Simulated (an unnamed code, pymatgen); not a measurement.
**Simulating diffraction from Mn₂Cr**

Wanted: positions, intensities and indices of the lines of Mn2Cr. A made-up structure: cell and coordinates come from a PBEsol relaxation of a made-up starting structure.

Library: pymatgen 2026.9.24; kinematic powder X-ray diffraction, neutral independent atoms without anomalous dispersion, Lorentz-polarisation factor of an unpolarised beam without monochromator. For the neutron runs: kinematic powder neutron diffraction, constant wavelength, bound coherent scattering lengths of natural elements, Lorentz factor 1/(sin² θ cos θ), nuclear scattering alone.

## Run 1: Cu Kα (mean) X-rays, λ = 1.54184 Å

File run.py:

```python
from pymatgen.analysis.diffraction.xrd import XRDCalculator
from pymatgen.core import Lattice, Structure

s = Structure.from_spacegroup(
    "Fd-3m", Lattice.cubic(6.39668),
    ["Mn", "Cr"],
    [[0.375, 0.125, 0.375],
     [0.25, 0.75, 0.25]], tol=1e-3)
print(s.composition.formula, "|", len(s), "sites | density %.3f g/cm^3" % s.density)
calc = XRDCalculator(wavelength="CuKa", debye_waller_factors={"Mn": 0.6, "Cr": 0.74})
pat = calc.get_pattern(s, two_theta_range=(5, 80))
print("two_theta,d_spacing,intensity,reflections")
for tt, d, i, hkls in zip(pat.x, pat.d_hkls, pat.y, pat.hkls):
    if i < 1:
        continue
    print(f"{tt:.3f},{d:.4f},{i:.2f}," + " ".join("(" + " ".join(map(str, h["hkl"])) + ")x%d" % h["multiplicity"] for h in hkls))
```

```console
$ python run.py
```

```text
Mn16 Cr8 | 24 sites | density 8.216 g/cm^3
two_theta,d_spacing,intensity,reflections
24.098,3.6931,8.75,(1 1 1)x8
39.861,2.2616,27.96,(2 2 0)x12
47.121,1.9287,100.00,(3 1 1)x24
49.352,1.8466,41.05,(2 2 2)x8
57.642,1.5992,5.10,(4 0 0)x6
63.381,1.4675,1.51,(3 3 1)x24
72.373,1.3057,6.79,(4 2 2)x24
77.546,1.2310,23.00,(5 1 1)x24 (3 3 3)x8
```

Run time: 2.4 s on 4 threads of Intel(R) Xeon(R) Platinum 8488C (Sapphire Rapids) (shared host), peak memory 0.16 GiB.

8 lines are printed; the strongest is 311 at 47.12° (d = 1.929 Å).

## Run 2: neutrons of λ = 1.622 Å

File run.py:

```python
from pymatgen.analysis.diffraction.neutron import NDCalculator
from pymatgen.core import Lattice, Structure

s = Structure.from_spacegroup(
    "Fd-3m", Lattice.cubic(6.39668),
    ["Mn", "Cr"],
    [[0.375, 0.125, 0.375],
     [0.25, 0.75, 0.25]], tol=1e-3)
print(s.composition.formula, "|", len(s), "sites | density %.3f g/cm^3" % s.density)
calc = NDCalculator(wavelength=1.622)
pat = calc.get_pattern(s, two_theta_range=(10, 140))
from math import pi
print("  2theta        Q        d        I  hkl")
for tt, d, i, hkls in zip(pat.x, pat.d_hkls, pat.y, pat.hkls):
    if i >= 0.1:
        print(f"{tt:8.3f} {2 * pi / d:8.4f} {d:8.4f} {i:8.2f}  " + " ".join("(" + " ".join(map(str, h["hkl"])) + ")x%d" % h["multiplicity"] for h in hkls))
```

```console
$ python run.py
```

```text
Mn16 Cr8 | 24 sites | density 8.216 g/cm^3
  2theta        Q        d        I  hkl
  25.371   1.7013   3.6931   100.00  (1 1 1)x8
  42.029   2.7782   2.2616    19.57  (2 2 0)x12
  49.732   3.2578   1.9287     2.98  (3 1 1)x24
  52.105   3.4026   1.8466    38.06  (2 2 2)x8
  60.947   3.9290   1.5992    49.36  (4 0 0)x6
  67.097   4.2816   1.4675    55.45  (3 3 1)x24
  76.795   4.8121   1.3057    15.54  (4 2 2)x24
  82.416   5.1040   1.2310     1.95  (5 1 1)x24 (3 3 3)x8
  91.648   5.5565   1.1308     7.26  (4 4 0)x12
  97.192   5.8111   1.0812    75.86  (5 3 1)x48
 106.615   6.2123   1.0114    12.23  (6 2 0)x24
 112.482   6.4411   0.9755     1.24  (5 3 3)x24
 114.490   6.5156   0.9643    51.71  (6 2 2)x24
 122.897   6.8053   0.9233    39.56  (4 4 4)x8
 129.761   7.0147   0.8957    81.11  (7 1 1)x24 (5 5 1)x24
```

Run time: 2.6 s on 4 threads of Intel(R) Xeon(R) Platinum 8488C (Sapphire Rapids) (shared host), peak memory 0.16 GiB.

15 lines are printed; the strongest is 111 at 25.37° (d = 3.693 Å).

## Run 3

Contents of sample.cif:

```cif
data_sample
_cell_length_a 6.39668
_cell_length_b 6.39668
_cell_length_c 6.39668
_cell_angle_alpha 90.0000
_cell_angle_beta 90.0000
_cell_angle_gamma 90.0000
_space_group_name_H-M_alt 'P 1'
_space_group_IT_number 1
loop_
_space_group_symop_operation_xyz
  'x,y,z'
loop_
_atom_site_label
_atom_site_type_symbol
_atom_site_fract_x
_atom_site_fract_y
_atom_site_fract_z
_atom_site_occupancy
  Mn1 Mn 0.37500 0.12500 0.37500 1
  Mn2 Mn 0.87500 0.87500 0.12500 1
  Mn3 Mn 0.62500 0.87500 0.37500 1
  Mn4 Mn 0.12500 0.12500 0.12500 1
  Mn5 Mn 0.37500 0.62500 0.87500 1
  Mn6 Mn 0.87500 0.37500 0.62500 1
  Mn7 Mn 0.62500 0.37500 0.87500 1
  Mn8 Mn 0.12500 0.62500 0.62500 1
  Mn9 Mn 0.87500 0.12500 0.87500 1
  Mn10 Mn 0.37500 0.87500 0.62500 1
  Mn11 Mn 0.12500 0.87500 0.87500 1
  Mn12 Mn 0.62500 0.12500 0.62500 1
  Mn13 Mn 0.87500 0.62500 0.37500 1
  Mn14 Mn 0.37500 0.37500 0.12500 1
  Mn15 Mn 0.12500 0.37500 0.37500 1
  Mn16 Mn 0.62500 0.62500 0.12500 1
  Cr1 Cr 0.250000 0.750000 0.250000 1
  Cr2 Cr 0.000000 0.000000 0.500000 1
  Cr3 Cr 0.250000 0.250000 0.750000 1
  Cr4 Cr 0.000000 0.500000 0.000000 1
  Cr5 Cr 0.750000 0.750000 0.750000 1
  Cr6 Cr 0.500000 0.000000 0.000000 1
  Cr7 Cr 0.750000 0.250000 0.250000 1
  Cr8 Cr 0.500000 0.500000 0.500000 1
```

Contents of run.py:

```python
from pymatgen.analysis.diffraction.xrd import XRDCalculator
from pymatgen.core import Structure

s = Structure.from_file("sample.cif")
print(s.composition.formula, "|", len(s), "sites | density %.3f g/cm^3" % s.density)
calc = XRDCalculator(wavelength=0.154)
pat = calc.get_pattern(s, two_theta_range=(10, 90))
rows = sorted(zip(pat.y, pat.x, pat.d_hkls, pat.hkls), key=lambda r: -r[0])[:25]
print("the strongest lines\n     I   2theta       d  hkl")
for i, tt, d, hkls in rows:
    print("%6.1f %8.3f %7.4f  " % (i, tt, d) + " ".join("(" + " ".join(map(str, h["hkl"])) + ")x%d" % h["multiplicity"] for h in hkls))
```

```console
$ python run.py
```

```text
Mn16 Cr8 | 24 sites | density 8.216 g/cm^3
the strongest lines
     I   2theta       d  hkl
 100.0   10.610  0.8328  (7 3 1)x48 (5 5 3)x24
  99.8   84.235  0.1148  (52 20 0)x24 (52 16 12)x48 (48 28 4)x48 (48 20 20)x24 (44 32 12)x48 (36 32 28)x48
  96.8   87.432  0.1114  (56 12 4)x48 (52 24 4)x48 (44 36 8)x48 (44 28 24)x48 (40 36 20)x48
  96.2   81.473  0.1180  (53 11 3)x48 (53 9 7)x48 (51 17 7)x48 (49 23 3)x48 (47 27 1)x48 (47 21 17)x48 (45 25 17)x48 (43 27 19)x48 (41 27 23)x48 (39 37 7)x48 (37 29 27)x48 (35 33 25)x48 (43 33 1)x48 (51 13 13)x24 (41 33 13)x48
  94.6   71.154  0.1323  (44 20 0)x24 (44 16 12)x48 (36 32 4)x48 (36 28 16)x48 (48 4 4)x24
  93.6   69.088  0.1358  (31 27 23)x48 (39 23 13)x48 (43 19 3)x48 (47 3 1)x48 (45 13 5)x48 (43 17 9)x48 (41 23 3)x48 (37 27 11)x48 (37 25 15)x48 (33 31 13)x48 (33 29 17)x48 (37 29 3)x48
  93.1   64.756  0.1438  (35 27 5)x48 (35 23 15)x48 (33 23 19)x48 (31 27 17)x48 (27 25 25)x24 (37 23 9)x48 (37 21 13)x48 (39 17 13)x48 (43 11 3)x48 (43 9 7)x48 (41 17 3)x48 (33 29 7)x48
  92.0   76.601  0.1242  (51 7 1)x48 (51 5 5)x24 (49 15 5)x48 (49 13 9)x48 (47 21 1)x48 (47 19 9)x48 (45 25 1)x48 (43 21 19)x48 (41 31 3)x48 (41 23 21)x48 (39 31 13)x48 (39 29 17)x48 (37 29 21)x48 (31 31 27)x24
  86.1   72.465  0.1303  (41 27 1)x48 (39 23 19)x48 (35 31 15)x48 (33 31 19)x48 (37 31 9)x48 (39 29 7)x48 (43 21 11)x48 (41 21 17)x48 (45 19 5)x48 (49 3 1)x48 (47 11 9)x48 (29 29 27)x24
  86.0   67.749  0.1381  (44 12 8)x48 (36 28 8)x48 (28 28 24)x24 (40 20 12)x48
  85.8   89.475  0.1094  (53 23 9)x48 (51 23 17)x48 (57 13 1)x48 (57 11 7)x48 (55 15 13)x48 (53 21 13)x48 (49 27 17)x48 (47 33 11)x48 (45 37 5)x48 (45 35 13)x48 (43 39 7)x48 (43 29 27)x48 (39 37 23)x48 (37 33 31)x48
  85.4   63.871  0.1456  (31 31 3)x24 (31 23 21)x48 (29 27 19)x48 (37 21 11)x48 (39 19 7)x48 (43 9 1)x48 (41 13 9)x48 (41 15 5)x48 (39 17 11)x48 (35 25 9)x48 (33 29 1)x48
  84.0   66.506  0.1404  (35 27 11)x48 (39 23 5)x48 (45 7 1)x48 (45 5 5)x24 (43 15 1)x48 (41 15 13)x48 (37 25 9)x48 (35 29 3)x48 (35 25 15)x48 (33 31 5)x48 (33 25 19)x48
  81.4   60.262  0.1534  (39 13 7)x48 (35 17 15)x48 (33 25 5)x48 (33 23 11)x48 (33 19 17)x48 (31 27 7)x48 (29 27 13)x48 (37 19 3)x48 (41 7 3)x48 (37 17 9)x48
  78.1   87.083  0.1118  (53 21 5)x48 (45 35 5)x48 (39 35 23)x48 (45 31 17)x48 (47 29 15)x48 (47 25 21)x48 (57 5 1)x48 (55 15 5)x48 (55 13 9)x48 (51 25 7)x48 (45 25 25)x24 (41 37 15)x48 (35 33 31)x48
  77.9   83.350  0.1158  (53 11 11)x24 (51 15 15)x24 (49 25 5)x48 (49 23 11)x48 (49 19 17)x48 (43 29 19)x48 (39 39 3)x24 (47 29 1)x48 (51 21 3)x48 (39 33 21)x48 (55 5 1)x48 (41 37 1)x48 (41 29 23)x48 (37 29 29)x24
  76.2   71.067  0.1325  (43 19 11)x48 (47 11 1)x48 (45 15 9)x48 (41 23 11)x48 (39 27 9)x48 (37 31 1)x48 (31 29 23)x48 (37 29 11)x48 (41 25 5)x48 (41 19 17)x48
  75.9   60.663  0.1525  (36 20 8)x48 (28 24 20)x48 (40 12 4)x48
  75.1   65.433  0.1425  (44 8 4)x48 (36 24 12)x48 (40 20 4)x48
  74.3   88.146  0.1107  (53 23 1)x48 (53 19 13)x48 (43 37 11)x48 (47 31 13)x48 (43 31 23)x48 (47 29 17)x48 (51 27 3)x48 (57 9 3)x48 (55 17 5)x48 (45 33 15)x48 (41 37 17)x48 (39 33 27)x48
  72.9   59.340  0.1556  (31 27 1)x48 (29 27 11)x48 (31 21 17)x48 (41 3 1)x48 (39 13 1)x48 (39 11 7)x48 (35 21 5)x48 (29 29 3)x24 (29 25 15)x48 (25 25 21)x24
  71.6   75.780  0.1254  (47 15 13)x48 (43 23 15)x48 (43 27 5)x48 (39 31 11)x48 (37 35 3)x48 (35 33 17)x48 (45 23 7)x48 (51 1 1)x24 (49 11 9)x48 (45 17 17)x24 (41 29 9)x48
  70.4   80.666  0.1190  (43 31 9)x48 (35 35 21)x24 (45 29 5)x48 (39 29 23)x48 (53 9 1)x48 (51 17 1)x48 (51 13 11)x48 (49 21 7)x48 (41 33 11)x48 (39 37 1)x48 (33 31 29)x48
  70.3   73.299  0.1290  (43 23 9)x48 (43 21 13)x48 (47 15 5)x48 (47 13 9)x48 (41 27 7)x48 (37 33 1)x48 (37 27 19)x48 (35 35 3)x24 (33 29 23)x48 (49 7 3)x48
  68.8   70.785  0.1329  (35 27 19)x48 (47 9 5)x48 (45 17 1)x48 (45 13 11)x48 (43 21 5)x48 (39 25 13)x48 (35 33 1)x48 (31 27 25)x48 (41 25 3)x48
```

It took 34 s on 4 threads of Intel(R) Xeon(R) Platinum 8488C (Sapphire Rapids) (shared host), peak memory 0.74 GiB.

What went wrong?

The fault: wavelength typed in nm, read as angstrom. Wavelengths are read in Å: 0.154 nm is 1.54 Å. At a tenth of the wavelength every line of note sits under 10° and the range holds only very high orders. This output isn't the pattern of the compound under the conditions meant.

**Reading.** The cell of run 1 is cubic, Fd-3m. All indices obey h, k, l all odd or all even, so the lattice is face-centred (F). Further conditions: 0kl: k+l=4n (conditions on zones mark glide planes, those on rows screw axes). Absences alone leave Fd-3 and Fd-3m; intensities must choose among them.

[Logs are printed without paths, hosts, clocks, repeated set-up lines and the standing remarks that a program may print on its own settings, such as how far it seeks lower states.]

[A formula made up here can match a known compound.]
